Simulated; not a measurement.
# 2H-NbSSe monolayer in a perpendicular field, part 2 of 2

What dipole does a perpendicular field induce in the 2H-NbSSe monolayer? A positive field points along +c.

Plane-wave DFT, PBE-D3(BJ), built-in PAW (set soft_1); PAW set soft_1.

So far. Step 2 (Relaxing the slab): The lattice constant a goes from 3.405 to 3.377 Å.

## Step 3: Atoms held, field 0

A sawtooth potential applies the field, turning back in the middle of the vacuum. With the dipole correction the typed value is the field outside the slab. The induced dipole is small, so the SCF threshold is tight.

The cell differs from the one that the last finished run ended in (c 37.963 → 21.244 Å).

File input.yaml:

```yaml
crystal:
  lattice:
    - [3.3768610822, 0.0, 0.0]
    - [-1.6884305411, 2.9244474822, 0.0]
    - [0.0, 0.0, 21.2436296397]
  atoms:
    - { symbol: Se, position: [0.3333333333, 0.6666666667, 0.4236564162] }
    - { symbol: Nb, position: [0.0, 0.0, 0.5053405352] }
    - { symbol: S, position: [0.3333333333, 0.6666666667, 0.5763435838] }
kpoints:
  mp_grid: { grid: [18, 18, 1] }
  band_path:
    path: [[0, 0, 0], [0.5, 0, 0], [0.33333333, 0.33333333, 0], [0, 0, 0]]
    npoints: 16
hamiltonian:
  xc: pbe
  dispersion: d3bj
  pseudopotentials: { kind: paw, paw: { folder: soft_1 } }
scf:
  occupations: { method: fermi_dirac, width: 0.02585 }
  convergence: { dr2_threshold: 1.0e-10 }
efield:
  axis: 3
  dipole_correction: true
  ramp_position: 0.97
  ramp_width: 0.06
  amplitude: 0
output:
  dos: { projected: true, e_range: [-6, 5] }
  write_potential: true
  write_density: true
  volumetric_format: npy
  elf: true
```

Command:

```sh
$ dft run input.yaml --threads 2 --pin off --max-ram 3072MiB --backend cpu --events-out ev --progress --plain --runs-dir out
```

Numbers of over 12 decimals in the logs are rounded to 6 here.

The log of the run:

```text
[...]
Crystal: 3 atoms, lattice volume = 209.790 Å³
Basis set: ecut = 420 eV, 4139 PW (Γ)
Bands: 22, of which v1, the nominal top of the filled ones, is band 18 counted from 1 (17 counted from 0)
Symmetry: 6 space group operations
[...]
k-points: 37 of 324 (time reversal used)
[...]
SCF iter   1: F=—  HF=-10928.789275 eV  |F-HF|=—  |Δ(HF+E_count)|=         —  Δρ=4.03e-2  dr2=6.05e0  ethr=3.10e-3  p=0.000 e·Å  D=6.52e-7 V/Å  ΔV_dip=-0.00 eV  dr2_dipole=3.79e-3  V_vac-E_F(+/−)=6.04/6.04 eV  ⟨swp⟩=10.8  Hψ=5273  notcnv=0
efield: sawtooth ramp at fractional position 0.9700 (set: `efield.ramp_position`, or a place that a band, a saddle search or an elastic batch's reference lends), width 0.0600; the density the first Hamiltonian is built on has a dipole p = 0.000 e·Å; the dipole correction subtracts the counter field D = 6.52e-7 V/Å, which shifts the + side's vacuum level by -0.00 eV against the − side's; the planar-averaged density in the ramp window peaks in size at 8.6e-6 e/Å³
[...]
SCF iter   2: F=—  HF=-10927.460968 eV  |F-HF|=—  |Δ(HF+E_count)|=    1.33e0  Δρ=2.39e-2  dr2=1.24e0  ethr=3.10e-3  p=-0.004 e·Å  D=-3.12e-3 V/Å  ΔV_dip=0.07 eV  dr2_dipole=9.52e-3  V_vac-E_F(+/−)=5.11/5.04 eV  ⟨swp⟩=3.9  Hψ=2407  notcnv=0  defer=3
[...]
SCF iter  12: F=-10927.302761 eV  HF=-10927.302761 eV  |F-HF|=2.00e-10  |Δ(HF+E_count)|=   2.11e-9  Δρ=1.68e-7  dr2=4.43e-11  ethr=1.00e-12  p=-0.013 e·Å  D=-1.15e-2 V/Å  ΔV_dip=0.25 eV  dr2_dipole=7.94e-14  V_vac-E_F(+/−)=5.84/5.59 eV  ⟨swp⟩=3.1  Hψ=3249  notcnv=0
SCF 1 converged in 12 iterations: F = -10927.302761 eV  dr2 = 4.43e-11
[...]
NSCF: frozen V_eff on 49 k-points
efield: sawtooth ramp at fractional position 0.9700 (kept from the solve that this one continues, or follows in the run), width 0.0600; the density the first Hamiltonian is built on has a dipole p = -0.013 e·Å; the dipole correction subtracts the counter field D = -1.15e-2 V/Å, which shifts the + side's vacuum level by +0.25 eV against the − side's; the planar-averaged density in the ramp window peaks in size at 8.6e-6 e/Å³
[...]
SCF converged after 12 iterations
Free energy (F): -10927.302761 eV
[...]
Internal energy: -10927.296953 eV  (E = F + TS)
E sigma→0 (E₀):  -10927.299857 eV
Entropy (-TS):   -0.005808 eV (-1.936 meV/atom)
Fermi energy:    -1.109043 eV
Dipole field:    D = -0.011549 V/Å  (p = -0.013390 e·Å, saw-weighted, corrected)
Work function:   Φ+ = 5.8389 eV   Φ− = 5.5936 eV
Levels:          The Fermi level and band energies are counted from a zero that moves with the ramp; work functions are not
[...]
--- Band table (eV; the first three rows and the last of 37) ---
  k-point 0: bands = [... 14 lower, -2.6309, -1.9407, -1.9407, -0.3275, 1.9164, 1.9164, 2.1189, 2.1189]
  k-point 1: bands = [... 14 lower, -2.7070, -1.9959, -1.9341, -0.3586, 1.8392, 1.9947, 2.0027, 2.0780]
  k-point 2: bands = [... 14 lower, -2.9443, -2.1291, -1.9446, -0.4709, 1.6147, 1.8767, 1.9541, 2.2192]
  k-point 36: bands = [... 14 lower, -4.3282, -3.6250, -2.8067, -0.5941, 0.9804, 2.4853, 2.8097, 3.8709]
```

Wall time 15 s (2 threads of Arm Neoverse V1, shared host); peak memory 0.51 GiB.

Reading the cycles: dr2 is the Hartree energy of the density residual (eV), the measure of convergence; HF is the Harris–Foulkes estimate of the energy, which meets the free energy F at convergence.

This step gave:

| Quantity | Value |
| --- | --- |
| energy at zero smearing | -10927.2999 eV |
| work function, upper face | 5.839 eV |
| work function, lower face | 5.594 eV |
| dipole along the normal | -0.01339 e·Å |
| step between the vacuum levels | 0.2453 eV |

Running mean over a fixed 2.5 Å (it still follows the layers) of the planar mean; the ramp of the sawtooth is left out. Table of electron's electrostatic potential energy less the Fermi level by z:

z (Å), electron's electrostatic potential energy less the Fermi level (eV) and a bar from the least value:
```
     2.95       5.59 ##############################
     3.39       5.59 ##############################
     3.84       5.59 ##############################
     4.13       5.59 ##############################
     4.57       5.59 ##############################
     5.02       5.59 ##############################
     5.46       5.59 ##############################
     5.90       5.57 #############################
     6.20       5.53 #############################
     6.64       5.35 #############################
     7.08       4.66 ############################
     7.52       3.32 #########################
     7.97       1.92 #######################
     8.41       0.30 ###################
     8.70      -0.85 #################
     9.15      -3.25 #############
     9.59      -6.19 #######
    10.03      -8.12 ###
    10.47      -8.97 ##
    10.77      -9.39 #
    11.21      -9.84 
    11.65      -8.84 ##
    12.10      -5.69 ########
    12.54      -2.51 ##############
    12.83      -0.96 #################
    13.28       1.27 #####################
    13.72       3.52 ##########################
    14.16       5.14 #############################
    14.61       5.67 ##############################
    15.05       5.80 ##############################
    15.34       5.82 ##############################
    15.79       5.84 ##############################
    16.23       5.84 ##############################
    16.67       5.84 ##############################
    17.11       5.84 ##############################
    17.41       5.84 ##############################
    17.85       5.84 ##############################
    18.29       5.84 ##############################
```

The density of states has structure finer than the step of the table below, so its rows give means over 0.25 eV, whole bins alone (the curve runs from -6 to 1.99 eV). Peaks (eV: height): -4.540: 6.03, -3.630: 5.83, -3.520: 17.7, -2.720: 10.7, -2.220: 5.57, -1.450: 7.74, -0.130: 6.17.

Table of density of states by energy, zero at the Fermi level; means over each step:

```csv
energy (eV),density of states (states/eV a cell)
-5.50,0
-5.25,0.0332
-5.00,1.44
-4.75,2.27
-4.50,4.23
-4.25,2.85
-4.00,1.17
-3.75,1.42
-3.50,6.77
-3.25,1.69
-3.00,1.16
-2.75,4.87
-2.50,3.14
-2.25,2.58
-2.00,0.963
-1.75,1.23
-1.50,4.34
-1.25,3.52
-1.00,3.49
-0.75,1.63
-0.50,0
-0.25,2.11
0.00,3.15
0.25,1.56
0.50,0.779
0.75,0.354
1.00,0
```

Projected DOS per atom over height of the atomic layer and energy from the Fermi level. Layers: Se Nb S from below.

Ten even steps from '0' (0.00 states/eV) to '9' (2.23 states/eV), each cell a mean:
```
000
000
000
010
030
192
020
311
733
936
211
233
457
224
334
446
211
455
244
111
000
000
```
Columns: height of the atomic layer (Å) from 9 to 12.2 (not evenly spaced); rows upwards: energy from the Fermi level (eV) from -5.96 to 1.96.

The electronic bands at the labelled points (eV, zero at the Fermi level):

```csv
point,band 14,band 15,band 16,band 17,band 18,band 19,band 20,band 21
Γ,-2.31,-1.52,-0.83,-0.83,0.78,3.03,3.03,3.23
halfway,-2.88,-2.25,-1.15,-1.14,-0.03,2.51,2.73,3.30
M,-3.53,-2.71,-1.48,-0.76,-0.16,2.81,3.18,3.99
halfway,-3.45,-2.72,-2.03,-1.50,0.20,2.59,3.45,3.97
K,-3.55,-3.22,-2.52,-1.70,0.52,2.09,3.59,3.92
halfway,-3.07,-2.66,-1.56,-0.89,-0.08,2.31,2.85,3.18
Γ,-2.31,-1.52,-0.83,-0.83,0.78,3.03,3.03,3.23
```

ELF in the ca plane at fractional y = 0.667, with atoms of Se and S within 0.2 Å of it. It is the smooth field of the valence electrons, not physical close to the nuclei.

Values, 5 rows by 16 columns, each cell a mean:
```
0.00 0.00 0.00 0.00 0.00 0.02 0.13 0.28 0.20 0.23 0.23 0.11 0.01 0.00 0.00 0.00
0.00 0.00 0.00 0.00 0.01 0.15 0.49 0.60 0.29 0.25 0.60 0.46 0.11 0.00 0.00 0.00
0.00 0.00 0.00 0.00 0.07 0.54 0.83 0.54 0.50 0.48 0.56 0.86 0.45 0.04 0.00 0.00
0.00 0.00 0.00 0.00 0.09 0.61 0.83 0.37 0.50 0.50 0.33 0.87 0.52 0.05 0.00 0.00
0.00 0.00 0.00 0.00 0.02 0.31 0.71 0.72 0.40 0.34 0.76 0.71 0.24 0.01 0.00 0.00
```
Columns run along c (16.0 Å, from fractional 0.09 to 0.84 of the cell), rows up along a (3.4 Å). Atoms in or near the plane, at fractional coordinates: Se at (0.42, 0.33), S at (0.58, 0.33).

Electrostatic potential energy in the ca plane at fractional y = 0.667, with atoms of Se and S within 0.2 Å of it. With pseudopotentials it is smooth inside the atoms' cores, unlike the true potential.

Ten even steps from '0' (-27 eV) to '9' (5 eV), each cell a mean:
```
99999999999999988864347889999999999999999999
99999999999999998864246899999999999999999999
99999999999999877775567788999999999999999999
99999999999997434677776434799999999999999999
99999999999984364368874000489999999999999999
99999999999973698258871000179999999999999999
99999999999983597268872000289999999999999999
99999999999986332477775201689999999999999999
99999999999998766776667767899999999999999999
```
Columns run along c (16.0 Å, from fractional 0.16 to 0.92 of the cell; values clipped at the 3rd and 97th percentile), rows up along a (3.4 Å). Atoms in or near the plane, at fractional coordinates: Se at (0.42, 0.33), S at (0.58, 0.33).

Valence density in the ca plane at fractional y = 0.667, with atoms of Se and S within 0.2 Å of it. It is the smooth field of the valence electrons, not physical close to the nuclei.

Ten steps, logarithmic in the rise over the least value, from '0' (0 e/Å³) to '9' (37 e/Å³), each cell a mean:
```
00000000000000000000001111110000000000000000
00000000000000000000000112100000000000000000
00000000000000000001111111111100000000000000
00000000000000000012221111122211000000000000
00000000000000000135642111122222000000000000
00000000000000000148962111122122100000000000
00000000000000000137852111122222100000000000
00000000000000000123422111122221000000000000
00000000000000000011111111111110000000000000
```
Columns run along c (16.0 Å, from fractional 0.09 to 0.84 of the cell), rows up along a (3.4 Å). Atoms in or near the plane, at fractional coordinates: Se at (0.42, 0.33), S at (0.58, 0.33).

The work function of the upper face is 5.84 eV.

## Step 4: Single point, field 0.1 V/Å

input.yaml: that of step 3 with these lines changed.

```diff
@@ -24,7 +24,6 @@
   dipole_correction: true
-  ramp_position: 0.97
-  ramp_width: 0.06
-  amplitude: 0
+  ramp_position: 0.9412
+  ramp_width: 0.1106
+  amplitude: 0.1
 output:
-  dos: { projected: true, e_range: [-6, 5] }
   write_potential: true
@@ -32,2 +31 @@
   volumetric_format: npy
-  elf: true
```

The log of the run:

```text
[...]
Crystal: 3 atoms, lattice volume = 209.790 Å³
Basis set: ecut = 420 eV, 4139 PW (Γ)
Bands: 22, of which v1, the nominal top of the filled ones, is band 18 counted from 1 (17 counted from 0)
Symmetry: 6 space group operations
[...]
k-points: 37 of 324 (time reversal used)
[...]
--- Band table (eV; the first three rows and the last of 37) ---
  k-point 0: bands = [... 14 lower, -2.6363, -1.9413, -1.9413, -0.3210, 1.9176, 1.9176, 2.1190, 2.1190]
  k-point 1: bands = [... 14 lower, -2.7112, -1.9966, -1.9359, -0.3523, 1.8378, 1.9957, 2.0054, 2.0785]
  k-point 2: bands = [... 14 lower, -2.9466, -2.1303, -1.9482, -0.4653, 1.6086, 1.8850, 1.9542, 2.2206]
  k-point 36: bands = [... 14 lower, -4.3257, -3.6243, -2.8069, -0.5938, 0.9815, 2.4856, 2.8088, 3.8713]
[key lines of the parts left out:]
SCF converged after 12 iterations
Free energy (F): -10927.302883 eV
Fermi energy:    -1.106595 eV
Dipole field:    D = 0.013649 V/Å  (p = 0.015824 e·Å, saw-weighted, corrected)
```

The job ended after 15 s (2 threads; peak memory 0.49 GiB; 30 s of CPU time).

The dipole is 0.0158 e·Å, 0.0292 e·Å from its value without field.

## Step 5: Single point, field -0.1 V/Å

input.yaml: that of step 4 with these lines changed.

```diff
@@ -26,3 +26,3 @@
   ramp_width: 0.1106
-  amplitude: 0.1
+  amplitude: -0.1
 output:
```

The log of the run:

```text
[...]
Crystal: 3 atoms, lattice volume = 209.790 Å³
Basis set: ecut = 420 eV, 4139 PW (Γ)
Bands: 22, of which v1, the nominal top of the filled ones, is band 18 counted from 1 (17 counted from 0)
Symmetry: 6 space group operations
[...]
k-points: 37 of 324 (time reversal used)
[...]
--- Band table (eV; the first three rows and the last of 37) ---
  k-point 0: bands = [... 14 lower, -2.6248, -1.9392, -1.9392, -0.3331, 1.9159, 1.9159, 2.1198, 2.1198]
  k-point 1: bands = [... 14 lower, -2.7021, -1.9943, -1.9315, -0.3639, 1.8412, 1.9943, 2.0008, 2.0789]
  k-point 2: bands = [... 14 lower, -2.9410, -2.1270, -1.9402, -0.4755, 1.6214, 1.8691, 1.9549, 2.2188]
  k-point 36: bands = [... 14 lower, -4.3298, -3.6248, -2.8054, -0.5935, 0.9803, 2.4859, 2.8115, 3.8715]
[key lines of the parts left out:]
SCF converged after 12 iterations
Free energy (F): -10927.305561 eV
Fermi energy:    -1.110522 eV
Dipole field:    D = -0.036740 V/Å  (p = -0.042596 e·Å, saw-weighted, corrected)
```

It took 15 s on 2 threads; peak memory 0.49 GiB; 30 s of CPU time.

The dipole is -0.0426 e·Å, -0.0292 e·Å from its value without field.

## Step 6: Response, atoms held

This step: plane-wave DFT, PBE-D3(BJ), built-in PAW (set soft_1); response to a field along the normal, atoms held; PAW set soft_1.

The dipoles give the slope, and the difference of two potentials shows where the field is screened.

This step gave:

```
equivalent conductor thickness p/(ε₀AE) : 5.352 Å
distance between the outer atoms        : 3.244 Å
```

The dipole of the cell by applied field:

```csv
applied field (V/Å),dipole of the cell (e·Å)
-0.1000,-0.0426
0.0000,-0.0134
0.1000,0.0158
```

Local field over the applied field, running mean. From the potentials at -0.1 and 0.1 V/Å; running mean over 2.5 Å. Local field over applied field against z:

```
z (Å)  local field over applied field
  4.5                           0.999
  5.0                           0.996
  5.5                           0.987
  6.0                           0.963
  6.5                           0.906
  7.0                           0.790
  7.5                           0.627
  8.0                           0.450
  8.5                           0.273
  9.0                           0.132
  9.5                          0.0648
 10.0                          0.0397
 10.5                          0.0261
 11.0                          0.0362
 11.5                          0.0605
 12.0                           0.114
 12.5                           0.237
 13.0                           0.410
 13.5                           0.591
 14.0                           0.763
 14.5                           0.892
 15.0                           0.960
 15.5                           0.987
 16.0                           0.996
 16.5                           0.999
 17.0                           1.000
```

Electrons, planar mean, per unit field. Table of induced electron density by z:

z (Å), induced electron density (e/Å³ per V/Å) and a bar from the least value:
```
     4.13    0.00000 ################
     4.57    0.00001 ################
     5.02    0.00002 ################
     5.46    0.00005 ################
     5.90    0.00014 ################
     6.34    0.00035 #################
     6.79    0.00082 ###################
     7.23    0.00179 #######################
     7.67    0.00320 #############################
     8.11    0.00350 ##############################
     8.56    0.00133 #####################
     9.00    0.00075 ###################
     9.44    0.00093 ####################
     9.88   -0.00060 #############
    10.33   -0.00107 ###########
    10.92    0.00081 ###################
    11.36    0.00046 ##################
    11.80   -0.00084 ############
    12.24   -0.00060 #############
    12.69   -0.00210 #######
    13.13   -0.00391 
    13.57   -0.00287 ####
    14.01   -0.00140 ##########
    14.46   -0.00058 #############
    14.90   -0.00022 ###############
    15.34   -0.00008 ################
    15.79   -0.00003 ################
    16.23   -0.00001 ################
    16.67    0.00000 ################
    17.11    0.00000 ################
```

By hand: between -0.1 and 0.1 V/Å the dipole changes by 0.05842 e·Å, a slope of 0.2921 e·Å²/V. A perfect conductor of thickness t has p = ε₀AEt, so t = 180.95 × 0.2921 / 9.875 = 5.35 Å (e/ε₀ = 180.95 V·Å, A in Å²).

The induced dipole is that of a conductor 5.35 Å thick.

## Step 7: Outcome

```yaml
gap_without_field: none
work_function_upper_face: 5.84 eV
step_between_the_vacuum_levels: 0.245 eV
equivalent_conductor_thickness_atoms_held: 5.35 Å
```

**Reading.** The induced dipole equals that of a perfect conductor 5.35 Å thick, while the outer atoms lie 3.24 Å apart. The two faces differ: the vacuum level above lies 0.25 eV higher than the one below. There is no gap over 0.03 eV, with or without the field. The first relaxation ran with spin and lost its moment, and the later runs have none; other magnetic states were not tried. Spin-orbit coupling is left out.

[Logs are printed without paths, hosts, clocks, repeated set-up lines and the standing remarks that a program may print on its own settings, such as how far it seeks lower states.]

[Hosts, paths, dates, database ids (printed as entryN), source tags and the programs' standing remarks are cut or masked in the printed files.]

[Maps of the electrostatic potential energy from the program leave out the sawtooth potential of an applied field or a dipole correction, so their vacuum need not be flat; planar profiles and work functions include it.]

[The density of states shown here was stored with 400 of the rows of the run's finer table, so its peaks can read low, often by over a quarter, or be missed, and its means over a window can be off by a tenth or more.]
